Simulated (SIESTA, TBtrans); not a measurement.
## Transport through 6 layers of Ni in Cu(111), on the host's in-plane sites (relaxed at zero bias, lead layers held)

Which level of theory is enough for the transmission of 6 layers of Ni in Cu(111), on the host's in-plane sites (relaxed at zero bias, lead layers held)? The current runs along the third cell vector; the first and last atoms are layers of the leads.

Main program and level: SIESTA 5.4.2 and TBtrans 5.4.2; PBE, numerical atomic orbitals (DZP), PseudoDojo norm-conserving files converted to PSML; other levels are named step by step, in the first sound run; inputs show where later runs differ.

In doubt: a PseudoDojo file used here is known to give poor structures and forces, which bears on pressures, cells, forces and phonons.

### 1. The starting structure

The cell holds 18 atoms: 12 Cu and 6 Ni. Cell: a = 2.574 Å, b = 2.574 Å, c = 36.622 Å, α = 90.0°, β = 90.0°, γ = 60.0°. Regions: left electrode layer, 3 atoms (3 Cu); scattering region, 12 atoms (6 Cu and 6 Ni); right electrode layer, 3 atoms (3 Cu). The structure's axis is c.

### 2. Relaxing the channel

Contact distances set the coupling to the leads, so they are relaxed before any transport step; the lead layers are held so that they stay copies of the electrode cell.

File RELAX.fdf:

```
SystemLabel RELAX
NumberOfAtoms 18
NumberOfSpecies 2
%block ChemicalSpeciesLabel
  1 29 Cu
  2 28 Ni
%endblock ChemicalSpeciesLabel
LatticeConstant 1.0 Ang
%block LatticeVectors
  2.573869 0.000000 0.000000
  1.286934 2.229036 0.000000
  0.000000 0.000000 36.621574
%endblock LatticeVectors
AtomicCoordinatesFormat Ang
%block AtomicCoordinatesAndAtomicSpecies
  0.000000 0.000000 1.050777 1
  1.286934 0.743012 3.152332 1
  2.573869 1.486024 5.253887 1
  0.000000 0.000000 7.355442 1
  1.286934 0.743012 9.456997 1
  2.573869 1.486024 11.558552 1
  0.000000 0.000000 13.559573 2
  1.286934 0.743012 15.460058 2
  2.573869 1.486024 17.360544 2
  0.000000 0.000000 19.261030 2
  1.286934 0.743012 21.161515 2
  2.573869 1.486024 23.062001 2
  0.000000 0.000000 25.063021 1
  1.286934 0.743012 27.164576 1
  2.573869 1.486024 29.266131 1
  0.000000 0.000000 31.367686 1
  1.286934 0.743012 33.469241 1
  2.573869 1.486024 35.570796 1
%endblock AtomicCoordinatesAndAtomicSpecies
%block DM.InitSpin
  7 0.70
  8 0.70
  9 0.70
  10 0.70
  11 0.70
  12 0.70
%endblock DM.InitSpin
XC.Functional GGA
XC.Authors PBE
PAO.BasisSize DZP
PAO.EnergyShift 0.01 Ry
PAO.SplitNorm 0.15
Mesh.Cutoff 200 Ry
ElectronicTemperature 1200 K
Spin polarized
MaxSCFIterations 100
SCF.MustConverge false
SCF.DM.Tolerance 0.001
SCF.H.Tolerance 0.01 eV
SCF.Mixer.Method Pulay
SCF.Mixer.Weight 0.1
SCF.Mixer.History 8
WriteMullikenPop 1
%block kgrid.MonkhorstPack
  4 0 0 0.0
  0 4 0 0.0
  0 0 1 0.0
%endblock kgrid.MonkhorstPack
Diag.ParallelOverK true
MD.TypeOfRun Broyden
MD.Steps 14
MD.MaxForceTol 0.1 eV/Ang
MD.MaxDispl 0.15 Ang
Geometry.Must.Converge false
WriteForces true
WriteMDXmol true
%block Geometry.Constraints
  atom [1 -- 3]
  atom [16 -- 18]
%endblock Geometry.Constraints
```

On the command line:

```bash
$ OMP_NUM_THREADS=1 mpirun -n 4 siesta RELAX.fdf > relax.out
```

The log of the run:

```text
[set-up: chosen lines alone; mixer, timer, moment and ruler lines and repeats of a warning are left out throughout]
                           *  WELCOME TO SIESTA  *
reinit: Reading from file RELAX.fdf
reinit: System Label: RELAX
Semicore shell(s) with  8 electrons included in the valence for Cu
Semicore shell(s) with  8 electrons included in the valence for Ni
%block PAO.Basis                 # Define Basis set
# WARNING: This information might be incomplete!
Cu                    5                    # Species label, number of l-shells
 n=3   0   1                         # n, l, Nzeta
   2.152
   1.000
 n=4   0   2                         # n, l, Nzeta
   6.292      4.520
   1.000      1.000
 n=3   1   1                         # n, l, Nzeta
   2.384
   1.000
 n=4   1   1                         # n, l, Nzeta
   6.292
   1.000
 n=3   2   2                         # n, l, Nzeta
   4.057      2.474
   1.000      1.000
Ni                    5                    # Species label, number of l-shells
 n=3   0   1                         # n, l, Nzeta
   2.208
   1.000
 n=4   0   2                         # n, l, Nzeta
   6.167      4.453
   1.000      1.000
 n=3   1   1                         # n, l, Nzeta
   2.442
   1.000
 n=4   1   1                         # n, l, Nzeta
   6.167
   1.000
 n=3   2   2                         # n, l, Nzeta
   3.774      2.322
   1.000      1.000
%endblock PAO.Basis
siesta: System type = bulk
initatomlists: Number of atoms, orbitals, and projectors:     18   342   324
redata: Spin configuration                          = collinear
redata: Mesh Cutoff                                 =   200.0000 Ry
redata: Max. number of SCF Iter                     =      100
Total number of electrons:   336.000000
siesta: k-grid: Number of k-points = 11
  [ 1 -- 3 ]
  [ 16 -- 18 ]
                        Begin Broyden opt. move =      0
Attempting to read DM from file... Failed...
InitMesh: MESH = 20 x 20 x 320 = 128000
InitMesh: Mesh cutoff (required, used) =   200.000   211.022 Ry
[...]
iscf     Eharris(eV)        E_KS(eV)     FreeEng(eV)     dDmax    Ef(eV) dHmax(eV)
   scf:    1   -68905.557715   -82511.667053   -82512.813217  1.285566  3.255269918.563204
   scf:    2  2742583.311261   808026.720831   808026.399452550.828274 -4.693915**********
   scf:    3  -295800.638960   -35968.004652   -35968.407537551.148637  6.547384**********
   scf:    4   -98040.290232   -84833.448454   -84833.866156  8.916122  2.303837640.367751
   scf:    5   -85346.237721   -86081.104457   -86081.677364  0.752591  0.910796733.720376
   scf:    6   -87061.586447   -86811.252393   -86811.839429  0.177472  0.729347647.932175
   scf:    7   -71583.254320   -85319.098935   -85319.900767  0.461310 -0.090620724.689627
   scf:    8   -84619.482829   -85223.718974   -85224.489826  0.093941 -0.259622733.985578
   scf:    9   -90310.225484   -88440.669078   -88441.002028  0.213398 -1.544361361.290808
   scf:   10   -89418.009619   -89236.555453   -89237.094880  0.127395 -0.955690 76.251755
   scf:   11   -89197.114356   -89236.344260   -89236.865189  0.105102 -1.349310 83.171762
   scf:   12   -89293.929519   -89281.617190   -89282.137117  0.075830 -1.550548 17.244161
[... 369 or more further cycles, with the geometry moves between them ...]
   scf:   41   -89285.911373   -89285.910476   -89286.408133  0.000978 -1.793772  0.100474
   scf:   42   -89285.910933   -89285.910754   -89286.408150  0.000245 -1.793600  0.123371
   scf:   43   -89285.912250   -89285.911518   -89286.408274  0.000872 -1.793308  0.044622
   scf:   44   -89285.912399   -89285.911961   -89286.408293  0.000562 -1.793167  0.045705
   scf:   45   -89285.913371   -89285.912687   -89286.408278  0.001012 -1.792913  0.054895
   scf:   46   -89285.911494   -89285.912101   -89286.408315  0.000832 -1.793297  0.020224
   scf:   47   -89285.912037   -89285.912070   -89286.408315  0.000050 -1.793394  0.026956
   scf:   48   -89285.912908   -89285.912501   -89286.408317  0.000611 -1.793316  0.034258
   scf:   49   -89285.912260   -89285.912388   -89286.408327  0.000157 -1.793444  0.017536
   scf:   50   -89285.912309   -89285.912349   -89286.408333  0.000080 -1.793540  0.013210
   scf:   51   -89285.912410   -89285.912382   -89286.408331  0.000058 -1.793476  0.013489
   scf:   52   -89285.912434   -89285.912410   -89286.408336  0.000153 -1.793602  0.006012
SCF Convergence by DM+H criterion
max |DM_out - DM_in|         :     0.0001531365
max |H_out - H_in|      (eV) :     0.0060117028
SCF cycle converged after 52 iterations
[...]
siesta: E_KS(eV) =           -89285.9124
[...]
Max    0.087000    constrained
[...]
outcoor: Relaxed atomic coordinates (Ang):
[...]
siesta: Final energy (eV):
siesta:  Band Struct. =  -12428.189528
siesta:       Kinetic =   41318.734444
siesta:       Hartree =   26315.540262
siesta:         Edftu =       0.000000
siesta:       Eso     =       0.000000
siesta:    Ext. field =       0.000000
siesta:         Exch. =  -10546.390524
siesta:         Corr. =    -564.225704
siesta:     Bulk bias =       0.000000
siesta:   Exch.-corr. =  -11110.616228
siesta:  Ion-electron =  -94881.599258
siesta:       Ion-ion =  -50927.971630
siesta:       Ekinion =       0.000000
siesta: D3 dispersion =       0.000000
siesta:         Total =  -89285.912410
siesta:         Fermi =      -1.793602
siesta: Atomic forces (eV/Ang):
siesta:      1    0.000035    0.000020    0.019135
siesta:      2    0.001919    0.001109    0.004803
siesta:      3   -0.001828   -0.001055   -0.178729
siesta:      4    0.001038    0.000599   -0.030837
siesta:      5    0.000569    0.000330   -0.087000
siesta:      6    0.001349    0.000778    0.016507
siesta:      7   -0.002886   -0.001667   -0.034824
siesta:      8    0.000911    0.000528   -0.009092
siesta:      9   -0.000095   -0.000054   -0.026020
siesta:     10   -0.000273   -0.000155    0.020515
siesta:     11    0.000341    0.000204    0.049406
siesta:     12   -0.000030   -0.000020   -0.010621
siesta:     13    0.000347    0.000197   -0.003766
siesta:     14    0.000792    0.000456    0.084638
siesta:     15    0.001439    0.000829    0.034361
siesta:     16   -0.000635   -0.000367    0.170805
siesta:     17    0.002025    0.001169   -0.002886
siesta:     18   -0.001951   -0.001126   -0.029119
siesta: ----------------------------------------
siesta:    Tot    0.003066    0.001774   -0.012723
[...]
WARNING: BASIS_ENTHALPY and BASIS_HARRIS_ENTHALPY files are deprecated. They will be removed in future releases.
[...]
Mulliken Atomic Populations:
Atom #   charge [q] valence [e]      Sz [e]  Species
     1    -0.000638   19.000638   -0.004142  Cu
     2     0.003481   18.996519   -0.002940  Cu
     3    -0.000344   19.000344   -0.006990  Cu
     4    -0.001845   19.001845   -0.001833  Cu
     5     0.004688   18.995312    0.002499  Cu
     6    -0.121738   19.121738   -0.028062  Cu
     7     0.119996   17.880004    0.374282  Ni
     8    -0.003871   18.003871    0.577635  Ni
     9     0.000146   17.999854    0.573747  Ni
    10    -0.000399   18.000399    0.573683  Ni
    11    -0.003489   18.003489    0.578303  Ni
    12     0.119655   17.880345    0.374402  Ni
    13    -0.121971   19.121971   -0.028310  Cu
    14     0.005038   18.994962    0.002606  Cu
    15    -0.001280   19.001280   -0.001812  Cu
    16    -0.001426   19.001426   -0.007019  Cu
    17     0.003786   18.996214   -0.002936  Cu
    18     0.000211   18.999789   -0.004146  Cu
-------------------------------------------
 Total     0.000000                2.968967
[...]
Job completed
Job completed
```

Elapsed: 16 min, on 4 MPI ranks of Arm Neoverse V1, shared host; peak memory 0.88 GiB.

Step by step:

```
step  energy less that of the first step (eV)
   1                                   0.0000
   2                                  -0.0059
   3                                  -0.0216
   4                                  -0.0551
   5                                  -0.0577
   6                                  -0.0692
   7                                  -0.0901
   8                                  -0.0918
   9                                  -0.0993
  10                                  -0.1125
  11                                  -0.1248
  12                                  -0.0885
```

The atoms that moved most (Å):

```
atom      dx      dy      dz  length
Cu13   0.000   0.000   0.203   0.203
 Cu6  -0.002  -0.001  -0.202   0.202
 Ni7   0.000   0.000  -0.177   0.177
Ni12   0.000   0.000   0.177   0.177
Cu14   0.001   0.001   0.127   0.127
 Cu5   0.001   0.001  -0.126   0.126
 Ni8   0.000   0.000  -0.106   0.106
Ni11   0.000   0.000   0.099   0.099
```

The relaxed structure:

```xyz
18
Lattice="2.5739 0.0000 0.0000 1.2869 2.2290 0.0000 0.0000 0.0000 36.6216" Properties=species:S:1:pos:R:3 pbc="T T T"
Cu    0.0000    0.0000    1.0508
Cu    1.2869    0.7430    3.1523
Cu    2.5739    1.4860    5.2539
Cu    0.0004    0.0003    7.2960
Cu    1.2880    0.7436    9.3306
Cu    2.5722    1.4851   11.3562
Ni    0.0005    0.0003   13.3827
Ni    1.2870    0.7430   15.3545
Ni    2.5739    1.4860   17.3242
Ni    0.0000    0.0000   19.2931
Ni    1.2869    0.7430   21.2604
Ni    2.5738    1.4860   23.2386
Cu    0.0003    0.0001   25.2656
Cu    1.2880    0.7436   27.2916
Cu    2.5726    1.4853   29.3259
Cu    0.0000    0.0000   31.3677
Cu    1.2869    0.7430   33.4692
Cu    2.5739    1.4860   35.5708
```

This step gave:

```yaml
free_energy: -89286.4083 eV
fermi_energy: -1.794 eV
orbitals: 342
largest_force_component_on_a_free_atom: 0.087 eV/Å
geometry_steps: 13
```

Mulliken moment by atom:

```
atom  Mulliken moment (μB)
 Cu1                -0.004
 Cu2                -0.003
 Cu3                -0.007
 Cu4                -0.002
 Cu5                 0.003
 Cu6                -0.028
 Ni7                 0.374
 Ni8                 0.578
 Ni9                 0.574
Ni10                 0.574
Ni11                 0.578
Ni12                 0.374
Cu13                -0.028
Cu14                 0.003
Cu15                -0.002
Cu16                -0.007
Cu17                -0.003
Cu18                -0.004
```

The path lists 12 of the run's 13 geometries; the energy of the last one is missing from the table. From the first geometry to the last the energy changes by -0.128 eV.

### 3. One principal layer of the lead

This step: PBE, numerical atomic orbitals (DZP), PseudoDojo norm-conserving files converted to PSML; periodic bulk run (SIESTA 5.4.2).

System of this step: principal layer of the lead. The cell holds 3 atoms: 3 Cu. Cell: a = 2.574 Å, b = 2.574 Å, c = 6.305 Å, α = 90.0°, β = 90.0°, γ = 60.0°. The structure's axis is c.

First the electrode alone: a periodic run of one principal layer, saved for the self-energies. Its Fermi level is the reference for all that follows.

File ELEC.fdf:

```
SystemLabel ELEC
NumberOfAtoms 3
NumberOfSpecies 2
%block ChemicalSpeciesLabel
  1 29 Cu
  2 28 Ni
%endblock ChemicalSpeciesLabel
LatticeConstant 1.0 Ang
%block LatticeVectors
  2.573869 0.000000 0.000000
  1.286934 2.229036 0.000000
  0.000000 0.000000 6.304665
%endblock LatticeVectors
AtomicCoordinatesFormat Ang
%block AtomicCoordinatesAndAtomicSpecies
  0.000000 0.000000 1.050777 1
  1.286934 0.743012 3.152332 1
  2.573869 1.486024 5.253887 1
%endblock AtomicCoordinatesAndAtomicSpecies
%block DM.InitSpin
%endblock DM.InitSpin
XC.Functional GGA
XC.Authors PBE
PAO.BasisSize DZP
PAO.EnergyShift 0.01 Ry
PAO.SplitNorm 0.15
Mesh.Cutoff 300 Ry
ElectronicTemperature 300 K
Spin polarized
MaxSCFIterations 200
SCF.MustConverge true
SCF.DM.Tolerance 0.0001
SCF.H.Tolerance 0.001 eV
SCF.Mixer.Method Pulay
SCF.Mixer.Weight 0.05
SCF.Mixer.History 10
WriteMullikenPop 1
%block kgrid.MonkhorstPack
  10 0 0 0.0
  0 10 0 0.0
  0 0 16 0.0
%endblock kgrid.MonkhorstPack
Diag.ParallelOverK true
TS.HS.Save true
TS.DE.Save true
```

On the command line:

```bash
$ OMP_NUM_THREADS=1 mpirun -n 4 siesta ELEC.fdf > periodic.lead.out
```

The log of the run:

```text
[set-up: chosen lines alone; mixer, timer, moment and ruler lines and repeats of a warning are left out throughout]
                           *  WELCOME TO SIESTA  *
reinit: Reading from file ELEC.fdf
*** WARNING:  FDF module: fdf_read: block DM.InitSpin is empty...
reinit: System Label: ELEC
Semicore shell(s) with  8 electrons included in the valence for Cu
Semicore shell(s) with  8 electrons included in the valence for Ni
%block PAO.Basis                 # Define Basis set
# WARNING: This information might be incomplete!
Cu                    5                    # Species label, number of l-shells
 n=3   0   1                         # n, l, Nzeta
   2.152
   1.000
 n=4   0   2                         # n, l, Nzeta
   6.292      4.520
   1.000      1.000
 n=3   1   1                         # n, l, Nzeta
   2.384
   1.000
 n=4   1   1                         # n, l, Nzeta
   6.292
   1.000
 n=3   2   2                         # n, l, Nzeta
   4.057      2.474
   1.000      1.000
Ni                    5                    # Species label, number of l-shells
 n=3   0   1                         # n, l, Nzeta
   2.208
   1.000
 n=4   0   2                         # n, l, Nzeta
   6.167      4.453
   1.000      1.000
 n=3   1   1                         # n, l, Nzeta
   2.442
   1.000
 n=4   1   1                         # n, l, Nzeta
   6.167
   1.000
 n=3   2   2                         # n, l, Nzeta
   3.774      2.322
   1.000      1.000
%endblock PAO.Basis
siesta: System type = bulk
initatomlists: Number of atoms, orbitals, and projectors:      3    57    54
redata: Spin configuration                          = collinear
redata: Mesh Cutoff                                 =   300.0000 Ry
redata: Max. number of SCF Iter                     =      200
Total number of electrons:    57.000000
siesta: k-grid: Number of k-points = 860
Attempting to read DM from file... Failed...
InitMesh: MESH = 24 x 24 x 72 = 41472
InitMesh: Mesh cutoff (required, used) =   300.000   320.398 Ry
[...]
iscf     Eharris(eV)        E_KS(eV)     FreeEng(eV)     dDmax    Ef(eV) dHmax(eV)
   scf:    1   -15344.131937   -15433.377579   -15433.385290  0.926016  3.752233 26.736284
   scf:    2   -15457.492676   -15445.823510   -15445.830769  0.179267  2.918923 22.424273
   scf:    3   -15483.107431   -15474.978180   -15474.980257  0.620918 -0.849146  0.224823
   scf:    4   -15474.995008   -15474.990156   -15474.992374  0.011555 -0.817094  0.262112
   scf:    5   -15474.980132   -15474.987189   -15474.989606  0.035283 -0.986134  0.273293
   scf:    6   -15474.995264   -15474.992288   -15474.994626  0.008170 -0.992355  0.074581
   scf:    7   -15474.987157   -15474.990872   -15474.993134  0.004071 -1.040005  0.177979
   scf:    8   -15474.993247   -15474.992580   -15474.994893  0.002868 -1.014231  0.011071
mix: Pulay -- inversion failed, > SVD [rank/size] 4 / 7
   scf:    9   -15474.992582   -15474.992583   -15474.994900  0.000434 -1.014512  0.002954
   scf:   10   -15474.992583   -15474.992583   -15474.994900  0.000012 -1.014362  0.002208
   scf:   11   -15474.992583   -15474.992583   -15474.994900  0.000012 -1.014256  0.002043
   scf:   12   -15474.992583   -15474.992583   -15474.994900  0.000155 -1.012719  0.000623
   scf:   13   -15474.992583   -15474.992584   -15474.994899  0.000139 -1.013174  0.003967
   scf:   14   -15474.992583   -15474.992583   -15474.994900  0.000084 -1.012782  0.000613
SCF Convergence by DM+H criterion
max |DM_out - DM_in|         :     0.0000837441
max |H_out - H_in|      (eV) :     0.0006125273
SCF cycle converged after 14 iterations
[...]
siesta: E_KS(eV) =           -15474.9926
[...]
Max    0.000018    constrained
[...]
siesta: Final energy (eV):
siesta:  Band Struct. =   -2094.278772
siesta:       Kinetic =    7095.399719
siesta:       Hartree =    4651.621740
siesta:         Edftu =       0.000000
siesta:       Eso     =       0.000000
siesta:    Ext. field =       0.000000
siesta:         Exch. =   -1806.922400
siesta:         Corr. =     -95.827508
siesta:     Bulk bias =       0.000000
siesta:   Exch.-corr. =   -1902.749908
siesta:  Ion-electron =  -16525.359788
siesta:       Ion-ion =   -8793.904346
siesta:       Ekinion =       0.000000
siesta: D3 dispersion =       0.000000
siesta:         Total =  -15474.992583
siesta:         Fermi =      -1.012782
[...]
WARNING: BASIS_ENTHALPY and BASIS_HARRIS_ENTHALPY files are deprecated. They will be removed in future releases.
[...]
Mulliken Atomic Populations:
Atom #   charge [q] valence [e]      Sz [e]  Species
     1    -0.000000   19.000000    0.000000  Cu
     2     0.000000   19.000000    0.000000  Cu
     3    -0.000000   19.000000    0.000000  Cu
-------------------------------------------
 Total    -0.000000                0.000000
[...]
Job completed
Job completed
```

Wall time 25 s (4 MPI ranks); peak memory 0.69 GiB.

This step gave:

```
free energy                                    : -15474.9949 eV
Fermi energy                                   : -1.013 eV
orbitals                                       : 57
largest coupling past the next principal layer : 0 eV
```

The Mulliken moment vanishes on all atoms.

SIESTA lists orbital radii in bohr. The longest on the lead's atoms, 6.29 bohr, is 3.33 Å, so two such orbitals overlap up to 6.66 Å; the nearest atoms of layers two apart are 8.54 Å apart. The projectors of the pseudopotentials let the Hamiltonian reach a little farther than the overlap.

The open system couples each principal layer to its neighbours alone. The stored Hamiltonian has no element past the next layer.

(Part 1 of 4 ends here.)

[Logs are printed without paths, hosts, clocks, repeated set-up lines and the standing remarks that a program may print on its own settings, such as how far it seeks lower states.]

[Hosts, paths, dates, database ids (printed as entryN), source tags and the programs' standing remarks are cut or masked in the printed files.]

[The hand estimate by Mott's formula is printed only where it lies within 25 % of the full integral.]
